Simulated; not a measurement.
# Simulated STM of Pd(111)-(√3×√3)R30°-F, hcp site

Wanted: filled- and empty-state images of Pd(111)-(√3×√3)R30°-F, hcp site.

Calculated with an electronic-structure code; plane-wave DFT, LDA, built-in PAW, in the first sound run; inputs show where later runs differ.

This is a report of a sequence of runs, with most program output left out.

**1. Starting point**

The cell holds 13 atoms: 12 Pd and 1 F. Cell: a = 4.764 Å, b = 4.764 Å, c = 24.951 Å, α = 90.0°, β = 90.0°, γ = 60.0°. Vacuum lies along c.

**2. Relaxing the slab**

The structure is relaxed first, because levels and dipoles at a surface follow the positions of the outer atoms.

Input file input.yaml:

```yaml
crystal:
  lattice:
    - [4.7642575497, 0.0, 0.0]
    - [2.3821287749, 4.1259680682, 0.0]
    - [0.0, 0.0, 24.9514516457]
  atoms:
    - { symbol: Pd, position: [0.0, 0.0, 0.3406615423] }
    - { symbol: Pd, position: [0.33333333, 0.33333333, 0.3406615423] }
    - { symbol: Pd, position: [0.66666667, 0.66666667, 0.3406615423] }
    - { symbol: Pd, position: [0.0, 0.66666667, 0.4306720386] }
    - { symbol: Pd, position: [0.33333333, 0.0, 0.4306720386] }
    - { symbol: Pd, position: [0.66666667, 0.33333333, 0.4306720386] }
    - { symbol: Pd, position: [0.0, 0.33333333, 0.520682535] }
    - { symbol: Pd, position: [0.33333333, 0.66666667, 0.520682535] }
    - { symbol: Pd, position: [0.66666667, 0.0, 0.520682535] }
    - { symbol: Pd, position: [0.0, 0.0, 0.6106930313] }
    - { symbol: Pd, position: [0.33333333, 0.33333333, 0.6106930313] }
    - { symbol: Pd, position: [0.66666667, 0.66666667, 0.6106930313] }
    - { symbol: F, position: [0.6666666667, 1.0, 0.6593384577] }
kpoints:
  mp_grid: { grid: [7, 7, 1] }
hamiltonian:
  xc: lda
scf:
  occupations: { method: fermi_dirac, width: 0.1 }
  convergence: { dr2_threshold: 1.0e-08 }
efield:
  axis: 3
  dipole_correction: true
  ramp_position: 0.97
  ramp_width: 0.06
relax:
  f_tol: 0.015
  max_steps: 90
  constraints: [{ sites: [0, 1, 2, 3, 4, 5] }]
output:
  write_potential: true
  write_density: true
  volumetric_format: npy
```

On the command line:

```bash
> dft run input.yaml --threads 4 --pin off --max-ram 12288MiB --backend cpu --events-out ev --progress --plain --runs-dir out
```

It took 77 s on 4 threads of Arm Neoverse V2, shared host; peak memory 1.5 GiB; 4.8 min of CPU time.

This run has no spin polarisation although its electron count is odd.

Step by step:

| step | energy less that of the first step (eV) | largest force component (eV/Å) |
| --- | --- | --- |
| 1 | 0.0000 | 3.4291 |
| 2 | -0.4115 | 1.8222 |
| 3 | -0.5875 | 0.2453 |
| 4 | -0.5939 | 0.0324 |
| 5 | -0.5941 | 0.0047 |

Forces are held to the 6 operations that the run works with; a distortion that breaks them can't arise in this run.

The atoms that moved most (Å):

| atom | dx | dy | dz | length |
| --- | --- | --- | --- | --- |
| F13 | 0.000 | 0.000 | 0.178 | 0.178 |
| Pd12 | -0.004 | -0.006 | -0.139 | 0.139 |
| Pd11 | -0.004 | 0.006 | -0.139 | 0.139 |
| Pd10 | 0.007 | 0.000 | -0.139 | 0.139 |
| Pd9 | 0.000 | 0.000 | -0.096 | 0.096 |
| Pd7 | 0.000 | 0.000 | -0.070 | 0.070 |
| Pd8 | 0.000 | 0.000 | -0.070 | 0.070 |

Numbers from this step:

* energy at zero smearing: -82923.1735 eV
* work function, upper face: 6.773 eV
* work function, lower face: 5.633 eV
* dipole along the normal: -0.1238 e·Å
* step between the vacuum levels: 1.140 eV

The relaxation took 5 steps and lowered the energy by 0.59 eV; the largest force on the free atoms ends at 0.0047 eV/Å.

The work function of the upper face is 6.77 eV.

**3. Band densities for the images**

This step: plane-wave DFT, LDA, built-in PAW; Tersoff-Hamann images.

In the Tersoff-Hamann model the current follows the density of the states between the Fermi level and the bias, at the tip's place. That density is a faint tail, so the mesh is dense, empty bands are added and converged tightly, and narrow windows give the spectrum.

Input file input.yaml:

```yaml
crystal:
  lattice:
    - [4.7642575497, 0.0, 0.0]
    - [2.3821287749, 4.1259680682, 0.0]
    - [0.0, 0.0, 24.9514516457]
  atoms:
    - { symbol: Pd, position: [-1.7e-09, 0.0, 0.3406615423] }
    - { symbol: Pd, position: [0.333333335, 0.3333333317, 0.3406615423] }
    - { symbol: Pd, position: [0.6666666667, 0.6666666683, 0.3406615423] }
    - { symbol: Pd, position: [0.0, 0.6666666667, 0.4306720386] }
    - { symbol: Pd, position: [0.3333333333, 0.0, 0.4306720386] }
    - { symbol: Pd, position: [0.6666666667, 0.3333333333, 0.4306720386] }
    - { symbol: Pd, position: [0.0, 0.3333333333, 0.5178894725] }
    - { symbol: Pd, position: [0.3333333333, 0.6666666667, 0.5178894725] }
    - { symbol: Pd, position: [0.6666666667, 0.0, 0.5168366379] }
    - { symbol: Pd, position: [0.0015582716, 0.0, 0.6051299469] }
    - { symbol: Pd, position: [0.3317750617, 0.334891605, 0.6051299469] }
    - { symbol: Pd, position: [0.6666666667, 0.665108395, 0.6051299469] }
    - { symbol: F, position: [0.6666666667, 1.0, 0.6664897199] }
kpoints:
  mp_grid: { grid: [18, 18, 1] }
hamiltonian:
  xc: lda
scf:
  occupations: { method: fermi_dirac, width: 0.05 }
  convergence: { dr2_threshold: 1.0e-09 }
  n_extra_bands: 26
efield:
  axis: 3
  dipole_correction: true
  ramp_position: 0.97
  ramp_width: 0.06
output:
  band_densities:
    - { e_range: [-0.3, 0] }
    - { e_range: [-1.0, 0] }
    - { e_range: [-2.0, 0] }
    - { e_range: [0, 0.3] }
    - { e_range: [0, 1.0] }
    - { e_range: [0, 2.0] }
    - { e_range: [-2.0, -1.8] }
    - { e_range: [-1.8, -1.6] }
    - { e_range: [-1.6, -1.4] }
    - { e_range: [-1.4, -1.2] }
    - { e_range: [-1.2, -1.0] }
    - { e_range: [-1.0, -0.8] }
    - { e_range: [-0.8, -0.6] }
    - { e_range: [-0.6, -0.4] }
    - { e_range: [-0.4, -0.2] }
    - { e_range: [-0.2, 0.0] }
    - { e_range: [0.0, 0.2] }
    - { e_range: [0.2, 0.4] }
    - { e_range: [0.4, 0.6] }
    - { e_range: [0.6, 0.8] }
    - { e_range: [0.8, 1.0] }
    - { e_range: [1.0, 1.2] }
    - { e_range: [1.2, 1.4] }
    - { e_range: [1.4, 1.6] }
    - { e_range: [1.6, 1.8] }
    - { e_range: [1.8, 2.0] }
  band_residual_tolerance: 0.0001
  dos: { projected: true, e_range: [-5, 4] }
  write_potential: true
  write_density: true
  volumetric_format: npy
basis:
  ecutwfc: "600 eV"
```

Run time: 3.6 min. Hardware: 4 threads; peak memory 5.2 GiB.

This step gave:

| Quantity | Value |
| --- | --- |
| energy at zero smearing | -82923.1441 eV |
| work function, upper face | 6.784 eV |
| work function, lower face | 5.661 eV |
| dipole along the normal | -0.1220 e·Å |
| decay constant at -0.3 V | 1.477 Å⁻¹ |
| decay constant at -1 V | 1.498 Å⁻¹ |
| decay constant at -2 V | 1.533 Å⁻¹ |
| decay constant at +0.3 V | 1.388 Å⁻¹ |
| decay constant at +1 V | 1.363 Å⁻¹ |
| decay constant at +2 V | 1.282 Å⁻¹ |
| step between the vacuum levels | 1.123 eV |

Tip height over the top atom over a1 and a2. Constant current at the density 1.151e-06 e/Å^3, sample bias +0.3 V.

Ten even steps from '_' (2.75 Å) to '@' (3.25 Å):
```
++--::......::==++**%%%%@@@@@@@@@@%%##**
++==::......::--==**##%%%%@@@@@@@@%%##**
++==--::......::--==**##%%%%@@@@%%%%##**
++==--::..____..::--++**####%%%%%%%%##**
++==--::..______..::--==++**##########**
++==--::..________..::--==++++********++
==--::::..__________..::----==++++++++==
----::....____________..::::----======--
::::::......________........::::::::::::
........................................
__........::::::::::::::::::......______
______..::::----======------::....______
______..::----==++++++++====--::::..____
______..::--==++++********++++==--::..__
______..::--==++**##########**++==--::..
..____..::--++**####%%%%%%%%##**++==--::
::......::--==**##%%%%@@@@%%%%##**++==--
::......::--==**##%%%%@@@@@@@@%%##**++==
--::......::==++**%%%%@@@@@@@@@@%%##**++
==--::....::--++**##%%@@@@@@@@@@@@%%##++
```
Columns: a1 from 0 to 0.95; rows upwards: a2 from 0 to 0.95.

Tip height over the top atom over a1 and a2. Constant current at the density 8.910e-06 e/Å^3, sample bias +2 V.

Values in Å, 12 rows by 16 columns, each cell a mean:
```
3.00 2.95 2.92 2.90 2.91 2.94 2.99 3.04 3.10 3.14 3.17 3.18 3.18 3.15 3.11 3.06
3.01 2.97 2.93 2.90 2.90 2.91 2.94 2.99 3.05 3.09 3.13 3.15 3.15 3.14 3.11 3.07
3.01 2.97 2.93 2.90 2.89 2.89 2.91 2.94 2.98 3.02 3.06 3.09 3.10 3.10 3.08 3.05
2.98 2.95 2.93 2.90 2.89 2.88 2.89 2.90 2.92 2.95 2.98 3.01 3.03 3.03 3.03 3.01
2.95 2.93 2.92 2.90 2.89 2.89 2.89 2.89 2.90 2.91 2.93 2.95 2.96 2.97 2.97 2.97
2.92 2.91 2.91 2.90 2.90 2.91 2.91 2.91 2.91 2.90 2.91 2.91 2.92 2.92 2.92 2.92
2.89 2.90 2.90 2.91 2.93 2.94 2.95 2.95 2.95 2.94 2.93 2.92 2.90 2.90 2.89 2.89
2.88 2.89 2.90 2.92 2.95 2.97 2.99 3.01 3.01 3.00 2.98 2.96 2.93 2.91 2.90 2.89
2.89 2.89 2.90 2.92 2.96 3.00 3.03 3.06 3.07 3.07 3.06 3.03 2.99 2.95 2.92 2.90
2.91 2.90 2.90 2.92 2.97 3.01 3.06 3.10 3.13 3.14 3.13 3.11 3.07 3.02 2.98 2.94
2.93 2.91 2.90 2.92 2.96 3.00 3.06 3.11 3.15 3.17 3.17 3.16 3.13 3.09 3.03 2.98
2.97 2.93 2.91 2.91 2.94 2.98 3.03 3.09 3.14 3.17 3.19 3.19 3.17 3.13 3.08 3.03
```
Columns: a1 from 0 to 0.95; rows upwards: a2 from 0 to 0.95.

Tip height over the top atom over a1 and a2. Constant current at the density 1.139e-06 e/Å^3, sample bias -0.3 V.

Ten even steps from '_' (2.49 Å) to '@' (3.36 Å):
```
++==--::..::--++**##%%@@@@@@@@@@@@%%%%##
**==--::....::==++**##%%@@@@@@@@@@%%%%##
**++--::......::==++**##%%%%@@@@@@%%%%##
**++==::..____..--==++**##%%%%%%%%%%%%##
**++==::..______..--==++**######%%####**
++==--::..________..::==++++****####****
++==--::..__________..::--==++++****++++
==----::..__________....::----==========
--::::::..................::::::--------
::::........::::::::::::........::::::::
........::::::----------::::::..........
____....::----============----::..______
______..::--==++++****++++++==--::..____
______..::==++++****####****++==--::..__
______..--==++**######%%####****++==::..
..____..--==++**##%%%%%%%%%%%%##**++==::
::......::==++**##%%%%@@@@@@%%%%##**++--
--::....::==++**##%%@@@@@@@@@@%%%%##**==
==--::..::--++**##%%@@@@@@@@@@@@%%%%##++
++--::..::--==++##%%%%@@@@@@@@@@@@%%##**
```
Columns: a1 from 0 to 0.95; rows upwards: a2 from 0 to 0.95.

Tip height over the top atom over a1 and a2. Constant current at the density 4.155e-08 e/Å^3, sample bias -2 V.

Ten even steps from '_' (4.35 Å) to '@' (4.70 Å):
```
==--::......::--++**##%%@@@@@@@@@@%%##**
++--::........::==++**##%%@@@@@@@@%%##**
++--::..____....--==++**##%%%%%%%%%%##**
++==::..______..::--==++**####%%%%####**
==--::..________..::--==++****######**++
==--::..__________..::::--==++++****++++
----::..____________....::--============
--::::..______________....::::----------
::........______________......::::::::::
........................................
______......::::::::::::........________
______....::::------------::::..________
______....::--============----::..______
______..::::--==++++****++++==--::..____
______..::--==++****######**++==--::..__
______..::--==++**####%%%%####**++==::..
..____....--==++**##%%%%%%%%%%##**++--::
::........::==++**##%%@@@@@@@@%%##**++--
--::......::--++**##%%@@@@@@@@@@%%##**==
==::......::--==++##%%@@@@@@@@@@%%##**++
```
Columns: a1 from 0 to 0.95; rows upwards: a2 from 0 to 0.95.

Density over a1 and a2. Constant height 4.5 Å over the top atom, sample bias +0.3 V.

Values in units of 1e-8 e/Å³, 12 rows by 16 columns, each cell a mean:
```
1.8 1.6 1.5 1.5 1.5 1.6 1.8 2.0 2.2 2.4 2.6 2.6 2.6 2.5 2.3 2.1
1.9 1.7 1.5 1.5 1.4 1.5 1.6 1.8 2.0 2.2 2.3 2.4 2.5 2.4 2.3 2.1
1.9 1.7 1.6 1.5 1.4 1.4 1.5 1.6 1.7 1.9 2.0 2.2 2.2 2.2 2.2 2.0
1.8 1.6 1.5 1.5 1.4 1.4 1.4 1.4 1.5 1.6 1.7 1.8 1.9 1.9 1.9 1.9
1.6 1.6 1.5 1.5 1.4 1.4 1.4 1.4 1.4 1.5 1.6 1.6 1.7 1.7 1.7 1.7
1.5 1.5 1.5 1.5 1.5 1.5 1.5 1.5 1.5 1.5 1.5 1.5 1.5 1.5 1.5 1.5
1.4 1.4 1.5 1.5 1.5 1.6 1.6 1.6 1.6 1.6 1.6 1.5 1.5 1.4 1.4 1.4
1.4 1.4 1.4 1.5 1.6 1.7 1.8 1.8 1.8 1.8 1.8 1.7 1.6 1.5 1.4 1.4
1.4 1.4 1.4 1.5 1.7 1.8 1.9 2.0 2.1 2.1 2.0 1.9 1.8 1.6 1.5 1.4
1.5 1.4 1.4 1.5 1.7 1.9 2.0 2.2 2.3 2.4 2.4 2.3 2.1 1.9 1.7 1.6
1.6 1.5 1.5 1.5 1.7 1.8 2.0 2.2 2.4 2.6 2.6 2.5 2.4 2.2 1.9 1.7
1.7 1.6 1.5 1.5 1.6 1.7 2.0 2.2 2.4 2.6 2.7 2.7 2.5 2.4 2.1 1.9
```
Columns: a1 from 0 to 0.95; rows upwards: a2 from 0 to 0.95.

Table of local density of states 4 A over the top atom by energy, zero at the Fermi level; values in e/(Å³ eV):

```
energy (eV)  mean over the cell  over F (atom 13)  over Pd (atom 10)
      -1.90              2.8e-8            4.8e-8             2.7e-8
      -1.70              4.1e-8            6.7e-8             3.9e-8
      -1.50              4.7e-8            6.4e-8             4.6e-8
      -1.30              5.0e-8            1.2e-7             4.5e-8
      -1.10              9.8e-8            2.3e-7             9.2e-8
      -0.90              7.4e-8            1.3e-7             7.3e-8
      -0.70              6.7e-8            1.2e-7             6.6e-8
      -0.50              2.0e-7            4.1e-7             2.0e-7
      -0.30              7.9e-8            1.7e-7             7.5e-8
      -0.10              2.6e-7            6.6e-7             2.5e-7
       0.10              2.4e-7            3.8e-7             2.3e-7
       0.30              2.6e-7            4.7e-7             2.6e-7
       0.50              2.6e-7            4.3e-7             2.5e-7
       0.70              2.0e-7            3.6e-7             1.9e-7
       0.90              2.5e-7            3.7e-7             2.4e-7
       1.10              2.1e-7            2.6e-7             2.1e-7
       1.30              3.3e-7            5.0e-7             3.3e-7
       1.50              6.7e-7            8.8e-7             6.6e-7
       1.70              2.9e-7            3.4e-7             2.9e-7
       1.90              6.8e-7            8.1e-7             6.8e-7
```

States from 0 to 1 eV. Planar mean of the window's density against height over the top atom:

| height over the top atom (Å) | planar mean of the window's density (e/Å³) |
| --- | --- |
| 1.50 | 2.2e-4 |
| 1.75 | 1.1e-4 |
| 2.00 | 5.7e-5 |
| 2.25 | 2.9e-5 |
| 2.50 | 1.5e-5 |
| 2.75 | 7.4e-6 |
| 3.00 | 3.7e-6 |
| 3.25 | 1.9e-6 |
| 3.50 | 9.4e-7 |
| 3.75 | 4.8e-7 |
| 4.00 | 2.4e-7 |
| 4.25 | 1.2e-7 |
| 4.50 | 6.2e-8 |
| 4.75 | 3.1e-8 |
| 5.00 | 1.6e-8 |
| 5.25 | 8.1e-9 |
| 5.50 | 4.1e-9 |
| 5.75 | 2.1e-9 |
| 6.00 | 1.1e-9 |
| 6.25 | 5.7e-10 |
| 6.50 | 3.0e-10 |
| 6.75 | 1.7e-10 |

Projected DOS per atom over height of the atomic layer and energy from the Fermi level. Layers: Pd3 Pd3 Pd3 Pd3 F from below.

Values in states/eV, 22 rows by 5 columns, each cell a mean:
```
0.02 0.02 0.01 0.02 0.02
0.02 0.02 0.02 0.02 0.02
0.03 0.03 0.03 0.03 0.03
0.03 0.03 0.02 0.03 0.03
0.04 0.04 0.03 0.04 0.03
0.05 0.05 0.05 0.05 0.04
0.06 0.05 0.05 0.05 0.03
0.07 0.07 0.08 0.08 0.06
0.17 0.10 0.11 0.13 0.09
1.65 1.99 2.00 2.16 0.52
2.24 2.00 1.99 2.06 0.42
2.43 1.48 1.40 2.30 0.42
2.28 1.48 1.39 2.03 0.41
2.21 1.64 1.51 1.88 0.30
2.29 1.34 1.22 2.07 0.34
2.41 1.59 1.52 1.84 0.22
2.30 2.71 2.81 2.37 0.29
1.24 1.40 1.40 1.07 0.25
1.50 1.67 1.64 1.38 0.57
1.54 1.47 1.49 1.55 1.01
1.16 1.98 1.87 1.02 1.21
0.50 2.28 2.27 0.59 1.65
```
Columns: height of the atomic layer (Å) from 8.5 to 16.6 (not evenly spaced); rows upwards: energy from the Fermi level (eV) from -4.97 to 3.92.

Band density in the ca plane at fractional y = 0.000, with atoms of Pd and F within 0.2 Å of it.

Ten steps, logarithmic in the rise over the least value, from '0' (0.00 Å⁻³) to '9' (0.65 Å⁻³), each cell a mean:
```
78886200100001110368997310000000000000000000
56764101110134542147764101000000000000000000
23431001100367885224431343200000000000000000
11110000001489997411102676310000000000000000
10000000101589997410002786310000000000000000
11110023331368875201101454200000000000000000
11110246764135542101110011000000000000000000
00101368996212210000110000000000000000000000
00001379996200000000010000000000000000000000
22211368986200100112321100000000000000000000
45542146663101110245653200000000000000000000
68874113321000101368875310000000000000000000
89996200000000001489997410000000000000000000
```
Columns run along c (16.0 Å, from fractional 0.32 to 0.96 of the cell), rows up along a (4.8 Å). Atoms in or near the plane, at fractional coordinates: Pd at (0.34, 0.00), Pd at (0.43, 0.33), Pd at (0.52, 0.67), Pd at (0.61, 0.00), F at (0.67, 0.67).

Band density in the ca plane at fractional y = 0.000, with atoms of Pd and F within 0.2 Å of it.

Values in Å⁻³, 7 rows by 16 columns, each cell a mean:
```
0.7 0.5 0.0 0.0 0.0 0.1 0.2 0.9 0.1 0.0 0.0 0.0 0.0 0.0 0.0 0.0
0.1 0.0 0.0 0.0 0.3 0.7 0.0 0.1 0.2 0.1 0.0 0.0 0.0 0.0 0.0 0.0
0.0 0.0 0.0 0.0 0.4 0.9 0.0 0.0 0.3 0.2 0.0 0.0 0.0 0.0 0.0 0.0
0.0 0.0 0.3 0.3 0.1 0.2 0.0 0.0 0.0 0.0 0.0 0.0 0.0 0.0 0.0 0.0
0.0 0.0 0.6 0.8 0.0 0.0 0.0 0.0 0.0 0.0 0.0 0.0 0.0 0.0 0.0 0.0
0.2 0.1 0.2 0.3 0.0 0.0 0.1 0.2 0.1 0.0 0.0 0.0 0.0 0.0 0.0 0.0
1.0 0.6 0.0 0.0 0.0 0.0 0.3 1.2 0.2 0.0 0.0 0.0 0.0 0.0 0.0 0.0
```
Columns run along c (16.0 Å, from fractional 0.32 to 0.96 of the cell), rows up along a (4.8 Å). Atoms in or near the plane, at fractional coordinates: Pd at (0.34, 0.00), Pd at (0.43, 0.33), Pd at (0.52, 0.67), Pd at (0.61, 0.00), F at (0.67, 0.67).

Band density in the ca plane at fractional y = 0.000, with atoms of Pd and F within 0.2 Å of it.

Ten steps, logarithmic in the rise over the least value, from '0' (0.0 Å⁻³) to '9' (2.7 Å⁻³), each cell a mean:
```
89996311111012211479996310000000000000000000
67775211221135532357774111000000000000000000
34442111211368864224441354200000000000000000
22221011111479986211212687410000000000000000
22211011111478986211102787410000000000000000
22221123332357885211211454200000000000000000
22221257764234553112210011000000000000000000
22211368986212221011111000000000000000000000
22211368986311110011111100000000000000000000
33322368886211111123332110000000000000000000
56653235664211211246654310000000000000000000
78885212332111111368986420000000000000000000
89996311111001111479997410000000000000000000
```
Columns run along c (16.0 Å, from fractional 0.32 to 0.96 of the cell), rows up along a (4.8 Å). Atoms in or near the plane, at fractional coordinates: Pd at (0.34, 0.00), Pd at (0.43, 0.33), Pd at (0.52, 0.67), Pd at (0.61, 0.00), F at (0.67, 0.67).

By hand: a state at energy E under a flat barrier decays with κ = 0.512 √(barrier in eV) Å⁻¹. For the window at +0.3 V the mean barrier is 6.78 − (+0.15) = 6.63 eV, so κ = 1.32 Å⁻¹ for states at the zone centre; the fit gives 1.39 Å⁻¹. It is larger, as for states with momentum along the surface, which decay faster.

Over the biases and setpoints the corrugation runs from 0.16 to 0.87 Å.

(Continued in part 2 of 2.)

[Logs are printed without paths, hosts, clocks, repeated set-up lines and the standing remarks that a program may print on its own settings, such as how far it seeks lower states.]

[Hosts, paths, dates, database ids (printed as entryN), source tags and the programs' standing remarks are cut or masked in the printed files.]
